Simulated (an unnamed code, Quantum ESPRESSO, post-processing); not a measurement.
```cif
data_ag
_symmetry_space_group_name_H-M 'P 1'
_symmetry_Int_Tables_number 1
_cell_length_a 7.5000
_cell_length_b 7.5000
_cell_length_c 32.2200
_cell_angle_alpha 90.000
_cell_angle_beta 90.000
_cell_angle_gamma 90.000
_cell_volume 1812.37
loop_
_atom_site_label
_atom_site_type_symbol
_atom_site_fract_x
_atom_site_fract_y
_atom_site_fract_z
_atom_site_occupancy
Ag1 Ag 0.50000 0.50000 0.00000 1
Ag2 Ag 0.50000 0.50000 0.08256 1
Ag3 Ag 0.50000 0.50000 0.16511 1
Ag4 Ag 0.50000 0.50000 0.24767 1
Ag5 Ag 0.50000 0.50000 0.33023 1
Ag6 Ag 0.50000 0.50000 0.41279 1
Ag7 Ag 0.50000 0.50000 0.50466 1
Ag8 Ag 0.50000 0.50000 0.58721 1
Ag9 Ag 0.50000 0.50000 0.66977 1
Ag10 Ag 0.50000 0.50000 0.75233 1
Ag11 Ag 0.50000 0.50000 0.83489 1
Ag12 Ag 0.50000 0.50000 0.91744 1
_calc_subject 'Ag chain with one bond drawn out by 0.3 Å: ballistic transmission'
_calc_method 'plane-wave DFT, PBE, GBRV ultrasoft pseudopotentials (and 3 further levels or steps)'
_calc_program 'Quantum ESPRESSO 7.5, the unnamed code and post-processing'
_calc_settings_of_one_run 'cutoff 34 Ry, smearing, Marzari-Vanderbilt smearing, smearing width 0.01 Ry, SCF threshold 1.00e-7 Ry, gbrv-pbe-1.5 potentials, 1×1×3 k-mesh, mpi ranks 4, pools 1, omp threads 1'
_calc_notes 'The geometry is as built, not relaxed, and the leads are short.'
_calc_conductance_from_t_at_the_fermi_level_a_cell '0.974 G₀'
_calc_lead_channels_per_spin '1.00'
_calc_the_same_conductance_by_dft '0.981 G₀'
```

Wall times in the study that this comes from, which may hold more runs than are used here (PBE, Ag, 12 atoms), on shared hosts:

| program | run | k-mesh | cutoff | hardware | wall time |
| --- | --- | --- | --- | --- | --- |
| unnamed code | SCF and transmission | 1×1×4 | 420 eV | 4 threads of Arm Neoverse V2 | 42 s |

Each time is that of one step. Some steps read the files of earlier runs, which need not all be listed here.

[Logs are printed without paths, hosts, clocks, repeated set-up lines and the standing remarks that a program may print on its own settings, such as how far it seeks lower states.]

[Hosts, paths, dates, database ids (printed as entryN), source tags and the programs' standing remarks are cut or masked in the printed files.]

[Maps of the electrostatic potential energy from the unnamed code leave out the sawtooth potential of an applied field or a dipole correction, so their vacuum need not be flat; planar profiles and work functions include it.]
